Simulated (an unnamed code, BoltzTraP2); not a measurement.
# Band extrema and thermoelectric coefficients of LuGaN2 (invented, CuAu-ordered zincblende type)

Wanted: the gap, valleys, effective masses and constant-relaxation-time transport of LuGaN2 (invented, CuAu-ordered zincblende type).

Program: the unnamed code. Level of theory: DFT PBEsol, scalar-relativistic, plane waves, PAW. Results are calculated unless marked as measured.

Most raw output is cut from this account.

### 1. Set-up

Symmetry: P-4m2, No. 115, tetragonal system. Conventional cell: a = 3.662 Å, b = 3.662 Å, c = 5.179 Å, α = 90.00°, β = 90.00°, γ = 90.00°. Nearest to Ga lie 4 N at 2.24 Å. Nearest to Lu lie 4 N at 2.24 Å. N has 2 Lu at 2.24 Å and 2 Ga at 2.24 Å nearest. Farther neighbours and most contacts between anions are not listed.

### 2. A first look on a coarse mesh

A cheap first run: it tells metal from semiconductor and sets the mesh and the occupations of what follows.

input.yaml

```yaml
crystal:
  lattice:
    - [3.66215, 0.0, 0.0]
    - [0.0, 3.66215, 0.0]
    - [0.0, 0.0, 5.17906]
  atoms:
    - { symbol: Ga, position: [0.0, 0.0, 0.0] }
    - { symbol: Lu, position: [0.5, 0.5, 0.5] }
    - { symbol: "N", position: [0.0, 0.5, 0.25] }
    - { symbol: "N", position: [0.5, 0.0, 0.75] }
kpoints:
  mp_grid: { grid: [6, 6, 4] }
hamiltonian:
  xc: pbesol
scf:
  occupations: { method: gaussian, width: 0.1 }
output:
  forces: true
  stress: true
  eigenvalues: true
```

Command:

```console
> dft run input.yaml --threads 2 --pin off --max-ram 5120MiB --backend cpu --events-out ev --progress --plain --runs-dir out
```

It took 5 s on 2 threads of AMD EPYC 7R43, shared host; peak memory 0.38 GiB.

A gap read on the k-mesh alone can miss the band edges.

This step gave:

* free energy: -19114.2078 eV
* pressure: -18.65 GPa
* energy per atom: -4778.5519 eV
* volume per atom: 17.36 Å³
* VBM k: 0, 0, -0.5
* CBM k: 0, 0, 0
* gap on the ground-state mesh: 0.3463 eV
* direct gap on the ground-state mesh: 1.070 eV

Force by atom:

```
atom  x (eV/Å)  y (eV/Å)  z (eV/Å)  size
 Ga1      0.00      0.00      0.00  0.00
 Lu2      0.00      0.00      0.00  0.00
  N3      0.00      0.00     -1.01  1.01
  N4      0.00      0.00      1.01  1.01
```

The cell starts stretched (-18.7 GPa), and the mesh shows a gap of 0.35 eV.

### 3. Rough relaxation

The start is far from rest, so a rough relaxation on the coarse mesh comes first.

input.yaml, as its differences from that of step 2:

```diff
@@ -20 +20,6 @@
   eigenvalues: true
+relax:
+  adjacent_minimum: "off"
+  f_tol: 0.05
+  max_steps: 80
+  cell: { stress_tol: 0.5 }
```

Run time: 45 s. Hardware: 2 threads; peak memory 0.4 GiB; 82 s of CPU time.

Step by step:

```
step  energy less that of the first step (eV)  largest force component (eV/Å)  pressure (GPa)  volume (Å³)
   1                                   0.0000                          1.0107          -18.65        69.46
   2                                  -0.9598                          0.9312           -9.88        60.70
   3                                  -1.1213                          0.9413            8.32        52.39
   4                                  -1.2257                          0.1628           -1.39        55.91
   5                                  -1.2314                          0.0243           -0.16        55.36
  6*                                  -1.2181                          0.0239           -0.52        55.36
   7                                  -1.2191                          0.0420            0.18        55.13
  8*                                  -1.2183                          0.0420            0.17        55.13
```

Relaxation steps marked * repeat the geometry before them on a plane-wave basis chosen anew for their cell, so energy and pressure can jump there.

Forces are held to the 8 operations that the run works with; a distortion that breaks them can't arise in this run.

```
conventional cell, symmetrised  before  after   change
                         a (Å)   3.662  3.401   -7.1 %
                         b (Å)   3.662  3.401   -7.1 %
                         c (Å)   5.179  4.766   -8.0 %
              volume (Å³/atom)   17.36  13.78  -20.6 %
```

The atoms that moved most (Å, as changes of fractional coordinates times the final cell):

```
atom     dx     dy      dz  length
  N3  0.000  0.000  -0.131   0.131
  N4  0.000  0.000   0.131   0.131
```

The relaxed structure:

```xyz
4
Lattice="3.4009 0.0000 0.0000 0.0000 3.4009 0.0000 0.0000 0.0000 4.7663" Properties=species:S:1:pos:R:3 pbc="T T T"
Ga    0.0000    0.0000    0.0000
Lu    1.7004    1.7004    2.3831
N     0.0000    1.7004    1.0604
N     1.7004    0.0000    3.7058
```

This step gave:

| Property | Result |
| --- | --- |
| free energy | -19115.4261 eV |
| pressure | 0.1709 GPa |
| energy per atom | -4778.8565 eV |
| volume per atom | 13.78 Å³ |
| VBM k | -0.5, -0.5, 0 |
| gap on the ground-state mesh | 1.017 eV |
| direct gap on the ground-state mesh | 2.054 eV |

The relaxation ends with a largest force component of 0.042 eV/Å and a pressure of 0.17 GPa.

### 4. Relaxing the structure

Gaps and masses hang on the geometry, which is therefore relaxed at this level first.

input.yaml

```yaml
crystal:
  lattice:
    - [3.4008931274, 0.0, 0.0]
    - [0.0, 3.4008931274, 0.0]
    - [0.0, 0.0, 4.7662740334]
  atoms:
    - { symbol: Ga, position: [0.0, 0.0, 0.0] }
    - { symbol: Lu, position: [0.5, 0.5, 0.5] }
    - { symbol: "N", position: [0.0, 0.5, 0.2224891962] }
    - { symbol: "N", position: [0.5, 0.0, 0.7775108038] }
kpoints:
  mp_grid: { grid: [8, 8, 6] }
hamiltonian:
  xc: pbesol
scf:
  occupations: { method: gaussian, width: 0.02 }
output:
  forces: true
  stress: true
  eigenvalues: true
  write_density: true
  write_potential: true
  elf: true
  volumetric_format: npy
relax:
  adjacent_minimum: "off"
  f_tol: 0.005
  max_steps: 80
  cell: { stress_tol: 0.05 }
```

Run time: 33 s. Hardware: 2 threads; peak memory 0.42 GiB.

Little changed from the start: no atom moved by 0.005 Å and no cell edge by 0.1 %.

This step gave:

```
free energy                         : -19115.4290 eV
pressure                            : -0.005396 GPa
energy per atom                     : -4778.8572 eV
volume per atom                     : 13.80 Å³
gap on the ground-state mesh        : 1.012 eV
direct gap on the ground-state mesh : 2.045 eV
```

Valence density in the ac plane at fractional y = 0.000, with atoms of Ga and N within 0.2 Å of it. It is the smooth field of the valence electrons, not physical close to the nuclei.

Ten steps, logarithmic in the rise over the least value, from '0' (0 e/Å³) to '9' (45 e/Å³), each cell a mean:
```
87421111111257
54212233321235
22112344432112
11112344432111
00012344432100
00011334321000
00001222211000
00000111110000
00000000000000
00000000000000
00000000000000
00000000000000
00000000000000
00000000000000
00000000000000
21100000000011
54210000000124
87410000001247
98521000001268
```
Columns run along a (3.4 Å), rows up along c (4.8 Å). Atoms in or near the plane, at fractional coordinates: Ga at (0.00, 0.00), N at (0.50, 0.78).

ELF in the ac plane at fractional y = 0.000, with atoms of Ga and N within 0.2 Å of it. It is the smooth field of the valence electrons, not physical close to the nuclei.

Values, 19 rows by 14 columns, each cell a mean:
```
0.03 0.03 0.11 0.23 0.40 0.62 0.72 0.74 0.72 0.59 0.34 0.20 0.09 0.03
0.07 0.10 0.18 0.32 0.60 0.77 0.77 0.75 0.78 0.76 0.52 0.27 0.16 0.09
0.17 0.19 0.24 0.46 0.74 0.76 0.59 0.46 0.63 0.78 0.69 0.39 0.23 0.18
0.19 0.20 0.31 0.59 0.76 0.65 0.28 0.10 0.36 0.69 0.74 0.52 0.28 0.20
0.16 0.21 0.37 0.61 0.74 0.66 0.38 0.23 0.44 0.69 0.72 0.56 0.33 0.19
0.12 0.18 0.33 0.56 0.72 0.76 0.70 0.66 0.72 0.76 0.69 0.50 0.30 0.16
0.08 0.13 0.26 0.48 0.67 0.78 0.82 0.83 0.81 0.76 0.63 0.43 0.23 0.11
0.06 0.09 0.17 0.35 0.55 0.68 0.75 0.77 0.74 0.66 0.51 0.30 0.15 0.08
0.05 0.06 0.10 0.20 0.34 0.46 0.53 0.55 0.52 0.44 0.30 0.17 0.09 0.06
0.05 0.05 0.07 0.11 0.17 0.23 0.28 0.30 0.28 0.22 0.15 0.09 0.06 0.05
0.05 0.05 0.06 0.07 0.09 0.11 0.13 0.14 0.13 0.11 0.08 0.06 0.05 0.05
0.07 0.07 0.07 0.06 0.06 0.06 0.07 0.07 0.06 0.06 0.06 0.06 0.07 0.07
0.11 0.11 0.10 0.08 0.07 0.06 0.05 0.05 0.05 0.06 0.07 0.09 0.10 0.11
0.15 0.15 0.14 0.12 0.09 0.07 0.05 0.05 0.05 0.07 0.10 0.13 0.15 0.15
0.18 0.17 0.17 0.16 0.13 0.09 0.06 0.05 0.07 0.10 0.14 0.17 0.17 0.18
0.19 0.20 0.21 0.19 0.16 0.12 0.09 0.07 0.09 0.13 0.17 0.19 0.21 0.20
0.09 0.13 0.19 0.21 0.18 0.16 0.14 0.13 0.14 0.17 0.19 0.21 0.18 0.11
0.03 0.04 0.12 0.21 0.20 0.23 0.26 0.27 0.26 0.22 0.20 0.20 0.10 0.04
0.30 0.03 0.08 0.20 0.25 0.37 0.48 0.50 0.46 0.34 0.23 0.18 0.06 0.03
```
Columns run along a (3.4 Å), rows up along c (4.8 Å). Atoms in or near the plane, at fractional coordinates: Ga at (0.00, 0.00), N at (0.50, 0.78).

Electrostatic potential energy in the ac plane at fractional y = 0.000, with atoms of Ga and N within 0.2 Å of it. With pseudopotentials it is smooth inside the atoms' cores, unlike the true potential.

Ten even steps from '0' (-39 eV) to '9' (15 eV), each cell a mean:
```
55568998997555
55578754678655
56787410158765
78887200037987
99997200038999
99998521369999
99999876799999
99999999999999
99999999999999
99999999999999
99999999999999
99999999999999
99999999999999
99999999999999
88899999999988
56789999999876
55578999998655
55568999997555
55558999997555
```
Columns run along a (3.4 Å; values clipped at the 3rd and 97th percentile), rows up along c (4.8 Å). Atoms in or near the plane, at fractional coordinates: Ga at (0.00, 0.00), N at (0.50, 0.78).

### 5. Tighter thresholds

The runs that follow take small differences, which need a base closer to rest than an ordinary relaxation gives.

input.yaml, the sections that differ from step 4:

```yaml
crystal:
  lattice:
    - [3.401514596, 0.0, 0.0]
    - [0.0, 3.401514596, 0.0]
    - [0.0, 0.0, 4.7691485068]
  atoms:
    - { symbol: Ga, position: [0.0, 0.0, 0.0] }
    - { symbol: Lu, position: [0.5, 0.5, 0.5] }
    - { symbol: "N", position: [0.0, 0.5, 0.2220842965] }
    - { symbol: "N", position: [0.5, 0.0, 0.7779157035] }
scf:
  occupations: { method: fixed }
relax:
  adjacent_minimum: "off"
  f_tol: 0.001
  max_steps: 60
  cell: { stress_tol: 0.01 }
# kpoints, hamiltonian, output: as in step 4
```

Elapsed: 19 s, on 2 threads; peak memory 0.41 GiB.

Little changed from the start: no atom moved by 0.005 Å and no cell edge by 0.1 %.

This step gave:

```
pressure : -0.005393 GPa
```

Electrostatic potential energy in the ac plane at fractional y = 0.000, with atoms of Ga and N within 0.2 Å of it. With pseudopotentials it is smooth inside the atoms' cores, unlike the true potential.

Ten even steps from '_' (-39 eV) to '@' (15 eV), each cell a mean:
```
++++++**%%@@@@%%@@@@##++++++
++++++##%%##++==**##%%**++++
++**##%%##==..__..++%%##**++
##%%%%%%##::______--##@@%%##
@@@@@@@@##::______--%%@@@@@@
@@@@@@@@%%++::..--**@@@@@@@@
@@@@@@@@@@%%##**##@@@@@@@@@@
@@@@@@@@@@@@@@@@@@@@@@@@@@@@
@@@@@@@@@@@@@@@@@@@@@@@@@@@@
@@@@@@@@@@@@@@@@@@@@@@@@@@@@
@@@@@@@@@@@@@@@@@@@@@@@@@@@@
@@@@@@@@@@@@@@@@@@@@@@@@@@@@
@@@@@@@@@@@@@@@@@@@@@@@@@@@@
@@@@@@@@@@@@@@@@@@@@@@@@@@@@
%%%%%%@@@@@@@@@@@@@@@@@@%%%%
++**##%%@@@@@@@@@@@@@@%%##**
++++++##%%@@@@@@@@@@%%**++++
++++++**%%@@@@@@@@@@##++++++
++++++++%%@@@@@@@@@@##++++++
```
Columns run along a (3.4 Å; values clipped at the 3rd and 97th percentile), rows up along c (4.8 Å). Atoms in or near the plane, at fractional coordinates: Ga at (0.00, 0.00), N at (0.50, 0.78).

ELF in the ac plane at fractional y = 0.000, with atoms of Ga and N within 0.2 Å of it. It is the smooth field of the valence electrons, not physical close to the nuclei.

Ten even steps from '_' (0.03) to '@' (0.83), each cell a mean:
```
______::==##%%%%%%##--::____
____..--##@@@@%%@@@@**--..__
..::::++%%@@**++##@@%%==::..
..::--##@@##--__==%%%%**--::
..::==##%%##==::++%%%%**--::
....--**%%@@%%##%%@@%%++--..
__..::++%%@@@@@@@@@@##==::..
____..==**%%@@@@%%##++--..__
______::--++******++--..____
________..::------::..______
__________........__________
____________________________
____________________________
........______________......
..........__________........
::::::......______....::::::
__..::::..............::....
____..::::::::--::::::::____
--____::::==++++++--::..____
```
Columns run along a (3.4 Å), rows up along c (4.8 Å). Atoms in or near the plane, at fractional coordinates: Ga at (0.00, 0.00), N at (0.50, 0.78).

Valence density in the ac plane at fractional y = 0.000, with atoms of Ga and N within 0.2 Å of it. It is the smooth field of the valence electrons, not physical close to the nuclei.

Ten steps, logarithmic in the rise over the least value, from '_' (0 e/Å³) to '@' (45 e/Å³), each cell a mean:
```
%%##==::..............::++##
++==::..::::------::..::--++
::::....::--======--::....::
........::--======--::......
______..::--======--::..____
______....----==--::..______
________..::::::::....______
__________..........________
____________________________
____________________________
____________________________
____________________________
____________________________
____________________________
____________________________
::....__________________....
++==::..______________..::==
%%##==..____________..::==##
@@%%++::..__________..::**%%
```
Columns run along a (3.4 Å), rows up along c (4.8 Å). Atoms in or near the plane, at fractional coordinates: Ga at (0.00, 0.00), N at (0.50, 0.78).

### 6. Band mesh and path

A mesh of 18×18×12 points at fixed density shows where the extrema lie and feeds the interpolation.

input.yaml, the sections that differ from step 5:

```yaml
kpoints:
  mp_grid: { grid: [8, 8, 6] }
  band_path:
    path:
      - [[0.0, 0.0, 0.0], [0.0, 0.5, 0.0], [0.5, 0.5, 0.0], [0.0, 0.0, 0.0], [0.0, 0.0, 0.5], [0.0, 0.5, 0.5], [0.5, 0.5, 0.5], [0.0, 0.0, 0.5]]
      - [[0.0, 0.5, 0.0], [0.0, 0.5, 0.5]]
      - [[0.5, 0.5, 0.0], [0.5, 0.5, 0.5]]
    npoints: 8
scf:
  occupations: { method: gaussian, width: 0.01 }
  n_extra_bands: 10
output:
  eigenvalues: true
  boltztrap: { nscf_kmesh: [18, 18, 12] }
checkpoint:
  read: start.run
  write: ck
  compress: false
  write_wavefunctions: false
  write_every: 100000
# crystal, hamiltonian: as in step 5
# relax: removed
```

Wall time 44 s (2 threads); peak memory 0.59 GiB.

Electronic bands along the path, in eV, zero at the Fermi level of the run; v1 is the highest filled band, c1 the lowest empty one:

```
    point     v4     v3     v2     v1    c1    c2    c3    c4
        Γ  -2.15  -1.83  -1.54  -1.54  0.51  1.65  4.89  6.76
  halfway  -2.15  -2.09  -1.56  -1.41  1.78  3.43  5.54  6.00
        X  -2.17  -1.90  -1.52  -1.27  3.55  4.12  4.88  5.69
  halfway  -2.77  -1.90  -1.68  -0.76  2.59  3.38  3.77  6.55
        M  -2.46  -2.40  -2.40  -0.51  2.17  2.93  2.93  7.41
  halfway  -2.76  -2.15  -1.66  -0.92  2.92  3.15  4.58  5.64
        Γ  -2.15  -1.83  -1.54  -1.54  0.51  1.65  4.89  6.76
  halfway  -2.56  -2.41  -0.99  -0.99  1.59  2.37  5.05  6.78
        Z  -2.77  -2.77  -0.63  -0.63  3.10  3.56  4.41  5.41
  halfway  -2.48  -1.77  -1.14  -0.93  3.04  4.20  5.07  5.54
        R  -1.98  -1.46  -1.40  -1.35  2.80  4.64  5.47  5.48
  halfway  -2.81  -1.77  -1.62  -1.38  3.20  4.15  4.64  6.22
        A  -2.12  -2.12  -1.90  -1.86  2.89  2.89  4.56  7.10
  halfway  -2.70  -1.91  -1.46  -1.10  3.82  4.12  4.54  5.67
        Z  -2.77  -2.77  -0.63  -0.63  3.10  3.56  4.41  5.41
jump to X  -2.17  -1.90  -1.52  -1.27  3.55  4.12  4.88  5.69
  halfway  -2.08  -1.67  -1.44  -1.33  3.31  4.30  5.10  5.30
        R  -1.98  -1.46  -1.40  -1.35  2.80  4.64  5.47  5.48
jump to M  -2.46  -2.40  -2.40  -0.51  2.17  2.93  2.93  7.41
  halfway  -2.58  -2.26  -2.26  -0.92  2.91  2.91  3.29  7.35
        A  -2.12  -2.12  -1.90  -1.86  2.89  2.89  4.56  7.10
```

On this path the gap is indirect, 1.01 eV, with the valence top at M and the conduction bottom at Γ. The least direct gap is 2.04 eV.

### 7. Effective masses

Central differences along 13 directions give the curvature at each extremum. Two step lengths are used, which the caption names.

input.yaml, the sections that differ from step 6:

```yaml
kpoints:
  mp_grid: { grid: [8, 8, 6] }
output:
  eigenvalues: true
  eigenstates:
    kpoints:
      - [0.0, 0.0, 0.0]
      - [0.004330943, 0.0, 0.0]
      - [0.0, 0.004330943, 0.0]
      - [0.0, 0.0, 0.006072268]
      - [0.003062439, 0.003062439, 0.0]
      - [0.003062439, -0.003062439, 0.0]
      - [0.003062439, 0.0, 0.004293742]
      - [0.003062439, 0.0, -0.004293742]
      [... 151 more points cut here ...]
# crystal, hamiltonian, scf, checkpoint: as in step 6
```

Wall time 22 s (2 threads); peak memory 0.44 GiB.

Numbers from this step:

* gap: 1.012 eV
* least direct gap at the extrema: 2.045 eV

Principal masses from central differences at 0.008 and 0.03 1/Å; none where several bands meet, where no mass tensor could be fitted or where the gap at the point is too small for a parabola. Band extrema:

```
      band  point    k1    k2    k3  valleys in the zone  degeneracy  E - E_VBM (eV)  direct gap there (eV)  m1 (m_e)  m2 (m_e)  m3 (m_e)  DOS mass of one valley (m_e)  conductivity mass (m_e)  non-parabolicity (1/eV)
conduction      Γ     0     0     0                    1           1           1.012                  2.045     0.206     0.206     0.301                         0.233                     0.23                        -
   valence      M  -0.5  -0.5     0                    1           1               0                  2.672     0.953      2.54      2.54                          1.83                     1.63                        -
   valence      Z     0     0  -0.5                    1           2         -0.1257                  3.727         -         -         -                             -                        -                        -
```

Cartesian directions of the cell. Directional masses, by row:

```
      band  point  branch from the edge  offset from the edge (eV)  m along 100 (m_e)  m along 010 (m_e)  m along 001 (m_e)  m along 110 (m_e)  m along 101 (m_e)  m along 011 (m_e)  m along 111 (m_e)
conduction      Γ                     1                          0              0.206              0.206              0.301              0.205              0.244              0.244               0.23
   valence      M                     1                          0               2.54               2.54              0.953               2.54               1.39               1.39               1.63
   valence      Z                     1                          0               2.44               2.44              0.947               1.84               1.37               1.37                1.4
   valence      Z                     2                          0               0.77               0.77              0.947              0.879              0.881              0.881              0.906
```

The band alignment (eV, zero at the valence-band maximum):

```
              energy (eV)
conduction Γ         1.01
   valence M         0.00
   valence Z        -0.13
   valence Z        -0.13
```

The refined gap is 1.012 eV, within a few meV of the value on the ground-state mesh. Spin–orbit coupling is left out, and with these heavy atoms it can move the edges and change the masses.

(Continued in part 2 of 3.)

[Launcher and loader lines and one remark on files are left out of these logs.]

[Logs are printed without paths, hosts, clocks, repeated set-up lines and the standing remarks that a program may print on its own settings, such as how far it seeks lower states.]

[Hosts, paths, dates, database ids (printed as entryN), source tags and the programs' standing remarks are cut or masked in the printed files.]
